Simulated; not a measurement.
## Quasiparticle gap of PtSe2/PtSe2 (aligned bilayer)

How far does one-shot GW move the PBE gap of PtSe2/PtSe2 (aligned bilayer)?

Calculated with an electronic-structure code; PBE, then G0W0 on it, plane waves, PAW.

Report form: the programs' logs are mostly left out.

**1. Starting point**

The cell holds 6 atoms: 2 Pt and 4 Se. Cell: a = 3.740 Å, b = 3.740 Å, c = 43.900 Å, α = 90.0°, β = 90.0°, γ = 120.0°. It derives from Pt1Se2. Regions: layer 1 (PtSe2), 3 atoms (1 Pt and 2 Se); layer 2 (PtSe2), 3 atoms (1 Pt and 2 Se). Vacuum lies along c.

The start is a generated structure, not a measured one. At the settings of the band run the largest force is still 0.10 eV/Å. Spin-orbit coupling is left out unless a step names it. The Coulomb interaction is cut off across the vacuum.

**2. Relaxation**

A relaxation at this level of theory: leftover forces would pass straight into the levels.

This step: DFT, PBE-D3(BJ), plane waves, PAW; PAW set soft_1.

input.yaml

```yaml
crystal:
  lattice:
    - [3.74, 0.0, 0.0]
    - [-1.87, 3.2389350102, 0.0]
    - [0.0, 0.0, 43.9]
  atoms:
    - { symbol: Pt, position: [0.0, 0.0, 0.4348519362] }
    - { symbol: Se, position: [0.3333333333, 0.6666666667, 0.4646924829] }
    - { symbol: Se, position: [0.6666666667, 0.3333333333, 0.4050113895] }
    - { symbol: Pt, position: [0.3333333333, 0.6666666667, 0.5651480638] }
    - { symbol: Se, position: [0.6666666667, 0.3333333333, 0.5949886105] }
    - { symbol: Se, position: [0.0, 0.0, 0.5353075171] }
  periodic: [true, true, false]
kpoints:
  mp_grid: { grid: [6, 6, 1] }
hamiltonian:
  xc: pbe
  dispersion: d3bj
  pseudopotentials: { kind: paw, paw: { folder: soft_1 } }
scf:
  occupations: { method: fermi_dirac, width: 0.02 }
relax:
  f_tol: 0.01
  max_steps: 100
```

Command:

```bash
$ dft run input.yaml --threads 32 --pin off --max-ram 82944MiB --backend cuda --events-out ev --progress --plain --runs-dir out --devices 1 --max-vram 78GiB
```

The job ended after 2.4 s (1 × NVIDIA GB200 (shared by 2 runs) with 32 threads of Arm Neoverse V2, shared host; peak memory 1.1 GiB).

Step by step:

```
step  energy less that of the first step (eV)  largest force component (eV/Å)
   1                                   0.0000                          0.0760
   2                                   0.0031                          0.0957
   3                                  -0.0071                          0.1240
   4                                  -0.0091                          0.0340
   5                                  -0.0093                          0.0018
```

Relaxation step 2 was tried and not accepted.

The run keeps the 12 symmetry operations that it works with, so distortions that break them were not tested.

The atoms that moved most (Å):

```
atom     dx     dy      dz  length
 Se5  0.000  0.000  -0.099   0.099
 Se3  0.000  0.000   0.099   0.099
 Pt1  0.000  0.000   0.099   0.099
 Pt4  0.000  0.000  -0.099   0.099
 Se6  0.000  0.000  -0.090   0.090
 Se2  0.000  0.000   0.090   0.090
```

Final coordinates:

```xyz
6
Lattice="3.7400 0.0000 0.0000 -1.8700 3.2389 0.0000 0.0000 0.0000 43.9000" Properties=species:S:1:pos:R:3
Pt    0.0000    0.0000   19.1888
Se    0.0000    2.1593   20.4899
Se    1.8700    1.0796   17.8791
Pt    0.0000    2.1593   24.7112
Se    1.8700    1.0796   26.0209
Se    0.0000    0.0000   23.4101
```

**3. The PBE band structure**

The cheap functional maps the bands first; the places of the edges decide which points the dearer methods must see.

This step: DFT, PBE, plane waves, PAW; PAW set soft_1.

The cell differs from the one that the last finished run ended in (c 43.900 → 39.500 Å).

input.yaml

```yaml
crystal:
  lattice:
    - [3.74, 0.0, 0.0]
    - [-1.87, 3.2389350102, 0.0]
    - [0.0, 0.0, 39.5]
  atoms:
    - { symbol: Pt, position: [0.0, 0.0, 0.4300956978] }
    - { symbol: Se, position: [0.3333333333, 0.6666666667, 0.4630343396] }
    - { symbol: Se, position: [0.6666666667, 0.3333333333, 0.3969395353] }
    - { symbol: Pt, position: [0.3333333333, 0.6666666667, 0.5699043022] }
    - { symbol: Se, position: [0.6666666667, 0.3333333333, 0.6030604647] }
    - { symbol: Se, position: [0.0, 0.0, 0.5369656604] }
  periodic: [true, true, false]
kpoints:
  mp_grid: { grid: [6, 6, 1] }
  band_path:
    path:
      - [0, 0, 0]
      - [0.5, 0, 0]
      - [0.3333333333333, 0.3333333333333, 0]
      - [0, 0, 0]
    npoints: 10
hamiltonian:
  xc: pbe
  pseudopotentials: { kind: paw, paw: { folder: soft_1 } }
scf:
  occupations: { method: fermi_dirac, width: 0.02 }
  n_extra_bands: 6
output:
  eigenvalues: true
  forces: true
  stress: true
```

Wall time 1.7 s (1 × NVIDIA GB200 (shared by 2 runs) with 32 threads); peak memory 1.1 GiB.

Numbers from this step:

* filled bands: 50
* gap: 0.6317 eV
* valence top at: k = (0.067, 0.067, 0.000)
* conduction bottom at: k = (0.250, 0.000, 0.000)
* least direct gap: 1.071 eV
* cell height: 39.5 Å
* thickness between outer atoms: 8.142 Å
* ionisation potential (top face): 5.145 eV
* electron affinity (top face): 4.513 eV

The gap is indirect, with the least direct gap 0.44 eV higher.

Electronic bands along the path, in eV, zero at the top of the highest nominally filled band:

```
  point  band 47  band 48  band 49  band 50  band 51  band 52  band 53  band 54
      Γ    -0.69    -0.55    -0.55    -0.34     2.30     2.30     2.42     2.42
halfway    -1.05    -0.92    -0.89    -0.58     0.63     1.33     1.83     2.09
      M    -2.49    -2.33    -2.18    -1.70     1.55     1.94     2.09     2.30
halfway    -1.92    -1.61    -1.59    -1.45     1.12     1.31     1.75     1.85
      K    -1.60    -1.50    -1.49    -1.49     0.85     1.21     1.21     1.57
halfway    -1.41    -1.13    -0.68    -0.50     0.98     1.09     1.36     1.75
      Γ    -0.69    -0.55    -0.55    -0.34     2.30     2.30     2.42     2.42
```

**4. The quasiparticle correction**

G0W0 replaces the xc potential by the self-energy, built once from these orbitals. Only a window of levels is corrected, while the sums run over the empty bands that the input names. This step takes PAW set soft_1 files.

This step: G0W0 on PBE, plane waves, PAW; PAW set soft_1.

input.yaml, the sections that differ from step 3:

```yaml
kpoints:
  mp_grid: { grid: [6, 6, 1] }
scf:
  occupations: { method: fixed }
  convergence: { dr2_threshold: 1.0e-10 }
gw:
  n_empty_bands: 274
  ecut_chi: 52.0
  qp_bands: [v2, c2]
  qp_kpoints: band_edges
  screening: { model: contour_deformation }
# crystal, hamiltonian: as in step 3
# output: removed
```

It took 7.8 s on 1 × NVIDIA GB200 (shared by 2 runs) with 32 threads; peak memory 1.6 GiB; 23 s of CPU time.

This step gave:

* bands summed: 324
* plane waves in the screening matrix: 395
* q-points in the mesh: 36
* G0W0 gap on the mesh: 1.446 eV
* k of the valence top: 0, 0.1667, 0
* k of the conduction bottom: 0.3333, 0.3333, 0
* starting gap on the mesh: 0.9375 eV
* Z at the valence top: 0.7192
* Z at the conduction bottom: 0.7218
* least direct G0W0 gap on the computed points: 1.643 eV

The gap on the mesh goes from 0.94 eV to 1.45 eV, a correction of +0.51 eV. Between the two edge states, bare exchange in place of the xc potential would open the gap by 4.73 eV, and correlation takes back 4.23 eV. The start differs from the 0.63 eV found before because this mesh misses an edge.

Limits: finite bands, cutoff and mesh; coarse mesh for a sheet; no spin polarisation; d states lean on the start; no spin-orbit coupling. v1 is the top filled band, c1 the lowest empty one. Levels before and after the correction, in eV, zero at the valence-band top of each column:

```
           conduction bottom  valence top
Kohn-Sham               0.94         0.00
     G0W0               1.45         0.00
```

```
                           level  occupation  energy (eV)
Kohn-Sham         (0 0.167 0) v2           2       -0.518
Kohn-Sham         (0 0.167 0) v1           2        0.000
Kohn-Sham         (0 0.167 0) c1           0        1.108
Kohn-Sham         (0 0.167 0) c2           0        1.403
Kohn-Sham  (0.333 0.333 0) v2-v1           2       -1.404
Kohn-Sham     (0.333 0.333 0) c1           0        0.937
Kohn-Sham     (0.333 0.333 0) c2           0        1.298
     G0W0         (0 0.167 0) v2           2       -0.562
     G0W0         (0 0.167 0) v1           2        0.000
     G0W0         (0 0.167 0) c1           0        1.643
     G0W0         (0 0.167 0) c2           0        1.959
     G0W0  (0.333 0.333 0) v2-v1           2       -1.474
     G0W0     (0.333 0.333 0) c1           0        1.446
     G0W0     (0.333 0.333 0) c2           0        1.874
```

How the two edges are built up, in eV (the quasiparticle level is the starting level plus Σx plus Σc less Vxc):

```
 run               edge  start      Σx     Σc     Vxc     Z     QP
G0W0        valence top  -5.23  -18.92   1.67  -17.35  0.72  -5.14
G0W0  conduction bottom  -4.30  -15.32  -2.56  -18.48  0.72  -3.69
```

**5. Spin-orbit coupling**

Spin-orbit coupling can split or shift the edges; a non-collinear run measures by how much.

This step: DFT, PBE with spin-orbit coupling, plane waves, PAW; PAW set soft_1.

Edit input.yaml of step 4 so:

```diff
@@ -15,13 +15,23 @@
   mp_grid: { grid: [6, 6, 1] }
+  band_path:
+    path:
+      - [0.0, 0.0, 0.0]
+      - [0.5, 0.0, 0.0]
+      - [0.3333333333, 0.3333333333, 0.0]
+      - [0.0666666667, 0.0666666667, 0.0]
+      - [0.25, 0.0, 0.0]
+      - [0.2, 0.0, 0.0]
+    npoints: 1
 hamiltonian:
   xc: pbe
-  pseudopotentials: { kind: paw, paw: { folder: soft_1 } }
+  pseudopotentials: { kind: paw_fr, paw: { folder: soft_1 } }
 scf:
-  occupations: { method: fixed }
-  convergence: { dr2_threshold: 1.0e-10 }
-gw:
-  n_empty_bands: 274
-  ecut_chi: 52.0
-  qp_bands: [v2, c2]
-  qp_kpoints: band_edges
-  screening: { model: contour_deformation }
+  occupations: { method: fermi_dirac, width: 0.02 }
+  n_extra_bands: 12
+magnetization:
+  noncollinear: true
+  spin_orbit: true
+output:
+  eigenvalues: true
+  forces: true
+  stress: true
```

Run time: 2.3 s. Hardware: 1 × NVIDIA GB200 (shared by 2 runs) with 32 threads; peak memory 1.3 GiB; 11 s of CPU time.

This step gave:

```yaml
gap: 0.6184 eV
valence_top_at: k = (0.067, 0.067, 0.000)
conduction_bottom_at: k = (0.250, 0.000, 0.000)
least_direct_gap: 1.012 eV
cell_height: 39.5 Å
thickness_between_outer_atoms: 8.142 Å
ionisation_potential_top_face: 5.103 eV
electron_affinity_top_face: 4.485 eV
```

The gap stands −0.01 eV against PBE.

With spin-orbit coupling the PBE gap goes from 0.632 eV to 0.618 eV, a change of −0.013 eV, read at the same corners and edge points and on the mesh. Added to the G0W0 gap, 1.446 eV, it gives 1.433 eV.

**6. Summary of results**

* PBE gap: 0.63 eV, indirect
* G0W0 gap on the mesh: 1.45 eV, from k = (0.000, 0.167, 0.000) to k = (0.333, 0.333, 0.000)
* with the spin-orbit change: 1.43 eV
* GW settings: 6×6×1 mesh, 274 empty bands, screening to 52 eV, PAW set soft_1 files
* known limits: not at the basis limit; coarse mesh for a sheet; no spin polarisation; d states lean on the start

**Reading.** The starting gap on the GW mesh lies 0.31 eV above that of the first step, which used other files or more points, so the gap over the zone is lower by roughly that much. G0W0 changes the gap by +0.51 eV, from 0.94 eV to 1.45 eV on the mesh: the valence edge shifts by +0.09 eV and the conduction edge by +0.60 eV on the run's own scale; in a sheet such absolute shifts are far from their band limit. Z is 0.72 and 0.72 at the edges, as usual for well-defined quasiparticles. The GW step took 7.8 s, about 4.5 times the 1.7 s of the PBE step. Bands and cutoff are finite, so the gap is not at the basis limit. The miss can reach some tenths of an eV and take either sign; the mesh is an error of its own. The mesh in the plane is coarse for a sheet; gap and any exciton binding can still move on denser ones. The runs have no spin polarisation. For a closed low-spin shell that is the natural state; where a d or f shell is open it is a constraint, and the gap is then not the crystal's own. With d states at the gap, one-shot GW leans hard on its start.

[Paths, hosts, dates, memory and timing lines, banners, echoed tables and standing remarks are left out of the program output.]

[Logs are printed without paths, hosts, clocks, repeated set-up lines and the standing remarks that a program may print on its own settings, such as how far it seeks lower states.]

[Runs of the session that timed out or met a known fault of the program may be left out.]

[Cells called generated may have been cut or substituted from an entry of the Crystallography Open Database or the Materials Project.]

[Hosts, paths, dates, database ids (printed as entryN), source tags and the programs' standing remarks are cut or masked in the printed files.]
